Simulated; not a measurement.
**Simulated STM of 1T-GeS2, 3 layers, AA**

What would an STM show on 1T-GeS2, 3 layers, AA at several biases?

Main program and level: unnamed code; plane-wave DFT, PBE-D3(BJ), built-in PAW, in the first sound run; inputs show where later runs differ.

Report form: the programs' logs are mostly left out.

## (1) Starting point

The cell holds 9 atoms: 6 S and 3 Ge. Its edges and angles: a = 3.450 Å, b = 3.450 Å, c = 53.767 Å, α = 90.0°, β = 90.0°, γ = 120.0°. Vacuum lies along c.

## (2) Relaxing the slab

The starting cell is a guess, so the in-plane lattice and the atoms are relaxed first, with the slab cut off from its images along the normal.

Input file input.yaml:

```yaml
crystal:
  lattice:
    - [3.45, 0.0, 0.0]
    - [-1.725, 2.9877876431, 0.0]
    - [0.0, 0.0, 53.7665631453]
  atoms:
    - { symbol: S, position: [0.6666666667, 0.3333333333, 0.3942971014] }
    - { symbol: Ge, position: [0.0, 0.0, 0.410932481] }
    - { symbol: S, position: [0.3333333333, 0.6666666667, 0.4275678607] }
    - { symbol: S, position: [0.6666666667, 0.3333333333, 0.4833646204] }
    - { symbol: Ge, position: [0.0, 0.0, 0.5] }
    - { symbol: S, position: [0.3333333333, 0.6666666667, 0.5166353796] }
    - { symbol: S, position: [0.6666666667, 0.3333333333, 0.5724321393] }
    - { symbol: Ge, position: [0.0, 0.0, 0.589067519] }
    - { symbol: S, position: [0.3333333333, 0.6666666667, 0.6057028986] }
  periodic: [true, true, false]
kpoints:
  mp_grid: { grid: [9, 9, 1] }
hamiltonian:
  xc: pbe
  dispersion: d3bj
scf:
  occupations: { method: fermi_dirac, width: 0.05 }
  convergence: { dr2_threshold: 1.0e-09 }
relax:
  f_tol: 0.015
  max_steps: 90
  cell: {}
output:
  write_potential: true
  write_density: true
  volumetric_format: npy
```

Run with:

```
dft run input.yaml --threads 2 --pin off --max-ram 3072MiB --backend cpu --events-out ev --progress --plain --runs-dir out
```

Wall time 2.2 min (2 threads of Arm Neoverse V2, shared host); peak memory 0.87 GiB; 4.2 min of CPU time.

Step by step:

| step | energy less that of the first step (eV) | largest force component (eV/Å) | volume (Å³) |
| --- | --- | --- | --- |
| 1 | 0.0000 | 6.2274 | 554.22 |
| 2 | -6.4024 | 3.4498 | 573.75 |
| 3 | -8.8419 | 1.3226 | 566.48 |
| 4 | -9.2100 | 0.2007 | 558.94 |
| 5 | -9.3857 | 0.1740 | 559.19 |
| 6 | -9.5089 | 0.1277 | 555.14 |
| 7 | -9.5855 | 0.0820 | 547.75 |
| 8 | -9.6179 | 0.0307 | 541.84 |
| 9 | -9.6216 | 0.0150 | 541.56 |
| 10 | -9.6226 | 0.0161 | 543.14 |
| 11 | -9.6225 | 0.0307 | 542.70 |
| 12 | -9.6227 | 0.0006 | 543.02 |
| 13* | -9.6223 | 0.0006 | 543.02 |

Relaxation steps marked * repeat the geometry before them on a plane-wave basis chosen anew for their cell, so energy and pressure can jump there. Relaxation step 11 was tried and not accepted.

Forces are held to the 12 operations that the run works with; a distortion that breaks them can't arise in this run.

| cell as run | before | after | change |
| --- | --- | --- | --- |
| a (Å) | 3.450 | 3.415 | -1.0 % |
| b (Å) | 3.450 | 3.415 | -1.0 % |

The atoms that moved most (Å, along periodic axes as changes of fractional coordinates times the final cell, across vacuum about the mean position):

| atom | dx | dy | dz | length |
| --- | --- | --- | --- | --- |
| S9 | 0.000 | 0.000 | 1.469 | 1.469 |
| S1 | 0.000 | 0.000 | -1.469 | 1.469 |
| Ge8 | 0.000 | 0.000 | 0.966 | 0.966 |
| Ge2 | 0.000 | 0.000 | -0.966 | 0.966 |
| S6 | 0.000 | 0.000 | 0.500 | 0.500 |
| S4 | 0.000 | 0.000 | -0.500 | 0.500 |
| S7 | 0.000 | 0.000 | 0.465 | 0.465 |
| S3 | 0.000 | 0.000 | -0.465 | 0.465 |

This step gave:

```
energy at zero smearing : -18301.6306 eV
```

The lattice constant a goes from 3.450 to 3.415 Å.

## (3) Images and spectra

This step: plane-wave DFT, PBE-D3(BJ), built-in PAW; Tersoff-Hamann images.

In the Tersoff-Hamann model the current follows the density of the states between the Fermi level and the bias, at the tip's place. That density is a faint tail, so the mesh is dense, empty bands are added and converged tightly, and narrow windows give the spectrum.

The cell differs from the one that the last finished run ended in (c 53.767 → 31.305 Å).

Input file input.yaml:

```yaml
crystal:
  lattice:
    - [3.4149817376, 0.0, 0.0]
    - [-1.7074908688, 2.9574609382, 0.0]
    - [0.0, 0.0, 31.3049739697]
  atoms:
    - { symbol: S, position: [0.6666666667, 0.3333333333, 0.2715223468] }
    - { symbol: Ge, position: [0.0, 0.0, 0.3161633622] }
    - { symbol: S, position: [0.3333333333, 0.6666666667, 0.3607373731] }
    - { symbol: S, position: [0.6666666667, 0.3333333333, 0.4554441521] }
    - { symbol: Ge, position: [0.0, 0.0, 0.5] }
    - { symbol: S, position: [0.3333333333, 0.6666666667, 0.5445558479] }
    - { symbol: S, position: [0.6666666667, 0.3333333333, 0.6392626269] }
    - { symbol: Ge, position: [0.0, 0.0, 0.6838366378] }
    - { symbol: S, position: [0.3333333333, 0.6666666667, 0.7284776532] }
kpoints:
  mp_grid: { grid: [24, 24, 1] }
hamiltonian:
  xc: pbe
  dispersion: d3bj
scf:
  occupations: { method: fermi_dirac, width: 0.05 }
  convergence: { dr2_threshold: 1.0e-09 }
  n_extra_bands: 16
efield:
  axis: 3
  dipole_correction: true
  ramp_position: 0.97
  ramp_width: 0.06
output:
  band_densities:
    - { e_range: [-0.8, 0] }
    - { e_range: [-2.0, 0] }
    - { e_range: [-3.0, 0] }
    - { e_range: [0, 0.8] }
    - { e_range: [0, 2.0] }
    - { e_range: [0, 3.0] }
    - { e_range: [-3.0, -2.8] }
    - { e_range: [-2.8, -2.6] }
    - { e_range: [-2.6, -2.4] }
    - { e_range: [-2.4, -2.2] }
    - { e_range: [-2.2, -2.0] }
    - { e_range: [-2.0, -1.8] }
    - { e_range: [-1.8, -1.6] }
    - { e_range: [-1.6, -1.4] }
    - { e_range: [-1.4, -1.2] }
    - { e_range: [-1.2, -1.0] }
    - { e_range: [-1.0, -0.8] }
    - { e_range: [-0.8, -0.6] }
    - { e_range: [-0.6, -0.4] }
    - { e_range: [-0.4, -0.2] }
    - { e_range: [-0.2, 0.0] }
    - { e_range: [0.0, 0.2] }
    - { e_range: [0.2, 0.4] }
    - { e_range: [0.4, 0.6] }
    - { e_range: [0.6, 0.8] }
    - { e_range: [0.8, 1.0] }
    - { e_range: [1.0, 1.2] }
    - { e_range: [1.2, 1.4] }
    - { e_range: [1.4, 1.6] }
    - { e_range: [1.6, 1.8] }
    - { e_range: [1.8, 2.0] }
    - { e_range: [2.0, 2.2] }
    - { e_range: [2.2, 2.4] }
    - { e_range: [2.4, 2.6] }
    - { e_range: [2.6, 2.8] }
    - { e_range: [2.8, 3.0] }
  band_residual_tolerance: 0.0001
  dos: { projected: true, e_range: [-5, 4] }
  write_potential: true
  write_density: true
  volumetric_format: npy
```

Elapsed: 79 s, on 2 threads; peak memory 1.3 GiB; 2.6 min of CPU time.

Numbers from this step:

```yaml
dipole_along_the_normal: -4.41e-7 e·Å
decay_constant_at_minus_0p8_v: 1.370 Å⁻¹
decay_constant_at_minus_2_v: 1.482 Å⁻¹
decay_constant_at_minus_3_v: 1.490 Å⁻¹
decay_constant_at_plus_0p8_v: 1.548 Å⁻¹
decay_constant_at_plus_2_v: 1.365 Å⁻¹
decay_constant_at_plus_3_v: 1.064 Å⁻¹
```

Tip height over the top atom over a1 and a2. Constant current at the density 2.420e-05 e/Å^3, sample bias +0.8 V.

Values in Å, 12 rows by 16 columns, each cell a mean:
```
2.30 2.33 2.37 2.41 2.45 2.48 2.50 2.51 2.51 2.50 2.47 2.44 2.40 2.36 2.32 2.30
2.36 2.38 2.40 2.42 2.43 2.43 2.44 2.44 2.44 2.43 2.42 2.41 2.39 2.37 2.35 2.35
2.43 2.43 2.42 2.41 2.40 2.38 2.38 2.38 2.40 2.41 2.43 2.43 2.44 2.43 2.43 2.43
2.49 2.47 2.44 2.41 2.37 2.35 2.35 2.38 2.42 2.45 2.48 2.50 2.51 2.51 2.51 2.51
2.53 2.50 2.44 2.40 2.36 2.36 2.39 2.43 2.48 2.52 2.55 2.57 2.58 2.58 2.57 2.56
2.55 2.50 2.44 2.41 2.39 2.40 2.45 2.50 2.55 2.58 2.61 2.63 2.63 2.63 2.61 2.59
2.54 2.49 2.44 2.41 2.42 2.45 2.51 2.55 2.60 2.63 2.66 2.66 2.66 2.65 2.62 2.59
2.51 2.46 2.42 2.42 2.45 2.49 2.55 2.59 2.64 2.66 2.68 2.68 2.67 2.65 2.61 2.57
2.46 2.42 2.40 2.41 2.46 2.51 2.57 2.61 2.65 2.67 2.67 2.67 2.65 2.62 2.57 2.52
2.39 2.36 2.37 2.40 2.47 2.52 2.58 2.61 2.64 2.65 2.65 2.64 2.60 2.56 2.50 2.45
2.32 2.31 2.35 2.40 2.47 2.52 2.57 2.60 2.62 2.62 2.60 2.58 2.53 2.49 2.42 2.37
2.28 2.30 2.35 2.40 2.46 2.51 2.54 2.56 2.57 2.56 2.54 2.51 2.46 2.41 2.34 2.30
```
Columns: a1 from 0 to 0.958; rows upwards: a2 from 0 to 0.958.

Tip height over the top atom over a1 and a2. Constant current at the density 2.476e-07 e/Å^3, sample bias +0.8 V.

Ten even steps from '0' (3.79 Å) to '9' (4.20 Å):
```
112223344455554443322211
122223333444443333222211
222222233333333222222222
222222222222222222222222
333222111111112223333333
433221100000112233444444
443321000000123344555555
543321000001233455666665
544321000012344566777766
554321000123455677777776
654321001234566788888876
654321112345677888988877
654321123456778899998877
543322233456789999999876
543222234567889999998876
543222345678899999998876
433223345678899999988765
432223456778999999987765
322223456778899998877654
222223456778889888776543
222223456778888887765432
111223456677777776654322
111223455666776665543221
111223445556665554432211
```
Columns: a1 from 0 to 0.958; rows upwards: a2 from 0 to 0.958.

Tip height over the top atom over a1 and a2. Constant current at the density 1.460e-04 e/Å^3, sample bias +2 V.

Ten even steps from '0' (2.38 Å) to '9' (2.53 Å):
```
888888888887788888888888
888888877766677788888888
888888766555566788888888
888887654434456788888888
988876543223456788899889
988765321112356788999999
987654210012456789999999
987643100013467899999999
987542100124578999999999
886532111235688999999999
876543223456789999999999
876544344567899999999999
887655556788999999999999
887666667889999999999999
987777778999999999999999
988888889999999999999999
988888899999999999999999
988888999999999999999999
988889999999999999999999
888889999999999999999999
888888999999999999999988
888888999999999999999888
888889999999999999999888
888889999988888999998888
```
Columns: a1 from 0 to 0.958; rows upwards: a2 from 0 to 0.958.

Tip height over the top atom over a1 and a2. Constant current at the density 2.677e-04 e/Å^3, sample bias +3 V.

Ten even steps from '0' (2.442 Å) to '9' (2.532 Å):
```
223456778899998877654322
234567889999999887654322
345678999999999987654333
456789999999999987654333
567899999999999987654334
678999999999999987654345
678999999999999876544445
789999999999999876543456
789999999999998765433456
899999999999998654333456
899999999999987543223457
899999999999875432123457
899999999998754311113457
889999999887543100013457
788999988765431000013456
778888877654310000013456
677777766543210000123456
666666655432110001123455
555555544332211112233445
444444443333333333333444
333333344444444444444333
222333445555555555544333
222334556667777666554332
222345667788888776654322
```
Columns: a1 from 0 to 0.958; rows upwards: a2 from 0 to 0.958.

Density over a1 and a2. Constant height 4 Å over the top atom, sample bias +3 V.

Ten even steps from '_' (9.05 × 1e-6 e/Å³) to '@' (9.24 × 1e-6 e/Å³):
```
____..::--++**####%%%%%%%%%%%%####**++--::..____
__..::--==++**####%%%%%%%%%%####**++==--::..____
..::--==++****################****++==--::......
----==++**************************++==----::::::
==++++************++++************++++==--------
++************++++++++++************++++======++
**######****++++====++++****######******++++****
########****++======++****##############**######
%%%%%%##**++++====++++**##%%%%%%%%%%%%####%%%%%%
@@%%%%##**++++++++++**##%%%%@@@@@@%%%%%%%%%%@@@@
@@%%%%##****++++****##%%%%@@@@@@@@@@@@@@@@@@@@@@
@@%%%%##**********##%%%%@@@@@@@@@@@@@@@@@@@@@@@@
@@%%%%##********##%%%%@@@@@@@@@@@@@@@@@@@@@@@@@@
@@%%####******####%%@@@@@@@@@@@@@@@@@@@@@@@@@@@@
%%####********####%%@@@@@@@@@@@@@@@@@@@@@@@@@@@@
####**********####%%@@@@@@@@@@@@@@@@@@@@@@@@@@%%
****++++++++****##%%%%@@@@@@@@@@@@@@@@@@@@%%%%##
++++======++++**##%%%%@@@@@@@@@@@@@@@@@@%%%%##**
==--------==++**####%%@@@@@@@@@@@@@@@@%%####**++
--::::::----==++**##%%@@@@@@@@@@@@@@%%##**++==--
........::--==++##%%%%@@@@@@@@@@@@%%%%##++==--::
______..::--==**##%%@@@@@@@@@@@@@@%%##**==--::..
______..::--++**##%%@@@@@@@@@@@@%%##**++--::..__
______..--==++**##%%@@@@@@@@@@%%##**++==--..____
```
Columns: a1 from 0 to 0.958; rows upwards: a2 from 0 to 0.958.

Local density of states 4 A over the top atom against energy, zero at the Fermi level of the run, which the smearing sets inside the gap; values in e/(Å³ eV):

| energy (eV) | mean over the cell | over S (atom 9) | over Ge (atom 8) |
| --- | --- | --- | --- |
| -2.90 | 6.0e-7 | 8.4e-7 | 4.1e-7 |
| -2.70 | 1.0e-6 | 1.4e-6 | 7.0e-7 |
| -2.50 | 7.3e-7 | 8.5e-7 | 6.4e-7 |
| -2.30 | 1.3e-6 | 1.5e-6 | 1.1e-6 |
| -2.10 | 2.5e-6 | 3.0e-6 | 2.1e-6 |
| -1.90 | 2.4e-6 | 3.0e-6 | 2.0e-6 |
| -1.70 | 5.0e-6 | 6.6e-6 | 4.2e-6 |
| -1.50 | 4.9e-6 | 6.4e-6 | 4.0e-6 |
| -1.30 | 8.1e-6 | 1.2e-5 | 6.6e-6 |
| -1.10 | 5.6e-6 | 8.1e-6 | 4.8e-6 |
| -0.90 | 5.7e-6 | 9.0e-6 | 4.5e-6 |
| -0.70 | 4.1e-6 | 5.1e-6 | 3.8e-6 |
| -0.50 | 1.3e-6 | 1.6e-6 | 1.2e-6 |
| -0.30 | 2.2e-10 | 3.5e-18 | 3.1e-18 |
| -0.10 | 0 | 0 | 0 |
| 0.10 | 0 | 0 | 0 |
| 0.30 | 7.7e-8 | 2.7e-8 | 5.7e-8 |
| 0.50 | 6.2e-7 | 2.9e-7 | 3.9e-7 |
| 0.70 | 5.4e-7 | 3.2e-7 | 3.2e-7 |
| 0.90 | 7.0e-7 | 4.3e-7 | 4.5e-7 |
| 1.10 | 9.6e-7 | 5.7e-7 | 7.3e-7 |
| 1.30 | 1.0e-6 | 5.5e-7 | 1.1e-6 |
| 1.50 | 1.3e-6 | 6.1e-7 | 1.5e-6 |
| 1.70 | 2.0e-6 | 1.1e-6 | 3.0e-6 |
| 1.90 | 3.1e-6 | 2.8e-6 | 3.4e-6 |
| 2.10 | 5.4e-6 | 5.7e-6 | 5.5e-6 |
| 2.30 | 1.5e-5 | 1.7e-5 | 1.4e-5 |
| 2.50 | 1.5e-5 | 1.7e-5 | 1.4e-5 |
| 2.70 | 0 | 0 | 0 |
| 2.90 | 0 | 0 | 0 |

States from 0 to 2 eV. The planar mean of the window's density by height over the top atom:

| height over the top atom (Å) | planar mean of the window's density (e/Å³) |
| --- | --- |
| 1.50 | 0.00265 |
| 1.75 | 0.00129 |
| 2.00 | 6.2e-4 |
| 2.25 | 3.0e-4 |
| 2.50 | 1.5e-4 |
| 2.75 | 7.1e-5 |
| 3.00 | 3.4e-5 |
| 3.25 | 1.7e-5 |
| 3.50 | 8.2e-6 |
| 3.75 | 4.1e-6 |
| 4.00 | 2.1e-6 |
| 4.25 | 1.0e-6 |
| 4.50 | 5.4e-7 |
| 4.75 | 2.8e-7 |
| 5.00 | 1.5e-7 |
| 5.25 | 8.0e-8 |
| 5.50 | 4.4e-8 |
| 5.75 | 2.4e-8 |
| 6.00 | 1.4e-8 |
| 6.25 | 7.7e-9 |
| 6.50 | 4.4e-9 |
| 6.75 | 2.6e-9 |

Projected DOS per atom over height of the atomic layer and energy from the Fermi level. Layers: S Ge S S Ge S S Ge S from below.

Ten even steps from '0' (0.00 states/eV) to '9' (1.80 states/eV), each cell a mean:
```
000000000
000000000
000000000
010010010
121121121
222121222
111121111
010111010
000000000
000000000
101101101
707808707
909808909
706606607
403404304
212313212
313313313
535323535
323424323
222222222
212212212
111111111
```
Columns: height of the atomic layer (Å) from 8.5 to 22.8 (not evenly spaced); rows upwards: energy from the Fermi level (eV) from -4.97 to 3.92.

Band density in the ca plane at fractional y = 0.000, with atoms of Ge within 0.2 Å of it.

Ten even steps from '0' (0.00 × 1e-2 Å⁻³) to '9' (3.94 × 1e-2 Å⁻³), each cell a mean:
```
00000000000000000000000231000000000000023100
00000000000000000001221001121100001122100122
00000000000000000024552102344310012454311245
00000000000000000136973112577520014787411368
00000000000000000137983112588520025897411369
00000000000000000125763102466410013676311257
00000000000000000012332101233200001233210233
00000000000000000000111010110000000011111111
00000000000000000000000361000000000000056100
```
Columns run along c (16.0 Å, from fractional 0.04 to 0.55 of the cell), rows up along a (3.4 Å). Atoms in or near the plane, at fractional coordinates: Ge at (0.32, 0.00), Ge at (0.50, 0.00).

Band density in the ca plane at fractional y = 0.000, with atoms of Ge within 0.2 Å of it.

Values in Å⁻³, 5 rows by 16 columns, each cell a mean:
```
0.00 0.00 0.00 0.00 0.00 0.00 0.01 0.03 0.04 0.03 0.02 0.01 0.01 0.03 0.04 0.03
0.00 0.00 0.00 0.00 0.00 0.00 0.04 0.09 0.04 0.06 0.08 0.02 0.05 0.08 0.03 0.07
0.00 0.00 0.00 0.00 0.00 0.01 0.06 0.13 0.04 0.08 0.12 0.03 0.08 0.11 0.03 0.10
0.00 0.00 0.00 0.00 0.00 0.00 0.03 0.07 0.04 0.05 0.06 0.02 0.04 0.06 0.03 0.06
0.00 0.00 0.00 0.00 0.00 0.00 0.01 0.02 0.05 0.03 0.01 0.01 0.01 0.02 0.06 0.02
```
Columns run along c (16.0 Å, from fractional 0.04 to 0.55 of the cell), rows up along a (3.4 Å). Atoms in or near the plane, at fractional coordinates: Ge at (0.32, 0.00), Ge at (0.50, 0.00).

Band density in the ca plane at fractional y = 0.000, with atoms of Ge within 0.2 Å of it.

Values in Å⁻³, 5 rows by 16 columns, each cell a mean:
```
0.00 0.00 0.00 0.00 0.00 0.00 0.01 0.04 0.06 0.06 0.03 0.01 0.02 0.05 0.06 0.06
0.00 0.00 0.00 0.00 0.00 0.00 0.05 0.12 0.06 0.09 0.10 0.03 0.07 0.12 0.05 0.11
0.00 0.00 0.00 0.00 0.00 0.01 0.07 0.17 0.06 0.10 0.15 0.04 0.10 0.15 0.05 0.13
0.00 0.00 0.00 0.00 0.00 0.00 0.04 0.09 0.06 0.08 0.08 0.02 0.05 0.10 0.05 0.09
0.00 0.00 0.00 0.00 0.00 0.00 0.01 0.03 0.08 0.05 0.02 0.01 0.01 0.04 0.08 0.05
```
Columns run along c (16.0 Å, from fractional 0.04 to 0.55 of the cell), rows up along a (3.4 Å). Atoms in or near the plane, at fractional coordinates: Ge at (0.32, 0.00), Ge at (0.50, 0.00).

Over the biases and setpoints the corrugation runs from 0.0098 to 0.54 Å.

## (4) Varying the input

A run with a changed input: it repeats the earlier run that gave the images with kpoints.mp_grid.grid from [24, 24, 1] to [5, 5, 1]; its output block differs too.

input.yaml, the sections that differ from step 3:

```yaml
kpoints:
  mp_grid: { grid: [5, 5, 1] }
output:
  band_densities: [{ e_range: [-2.0, 0] }, { e_range: [0, 2.0] }]
  write_potential: true
  write_density: true
  volumetric_format: npy
# crystal, hamiltonian, scf, efield: as in step 3
```

Run time: 5.7 s. Hardware: 2 threads; peak memory 0.51 GiB.

| quantity | this run | earlier run | difference |
| --- | --- | --- | --- |
| decay constant at -2 V (Å⁻¹) | 1.485 | 1.482 | 0.0030 |
| corrugation at -2 V, setpoint from 2.5 Å (Å) | 0.5530 | 0.5356 | 0.017 |
| decay constant at +2 V (Å⁻¹) | 1.242 | 1.365 | -0.12 |
| corrugation at +2 V, setpoint from 2.5 Å (Å) | 0.1009 | 0.1416 | -0.041 |

What moves beyond 0.01 in its unit (for the dipole 0.5 % and 5e-5 e·Å, for corrugations under 0.1 Å a tenth of their size): decay constant at +2 V (-0.123 Å⁻¹), corrugation at +2 V, setpoint from 2.5 Å (-0.0406 Å) and corrugation at -2 V, setpoint from 2.5 Å (+0.0174 Å).

The change shows in the results, which are not taken further.

[end of part 1 of 2]

[Logs are printed without paths, hosts, clocks, repeated set-up lines and the standing remarks that a program may print on its own settings, such as how far it seeks lower states.]

[Hosts, paths, dates, database ids (printed as entryN), source tags and the programs' standing remarks are cut or masked in the printed files.]
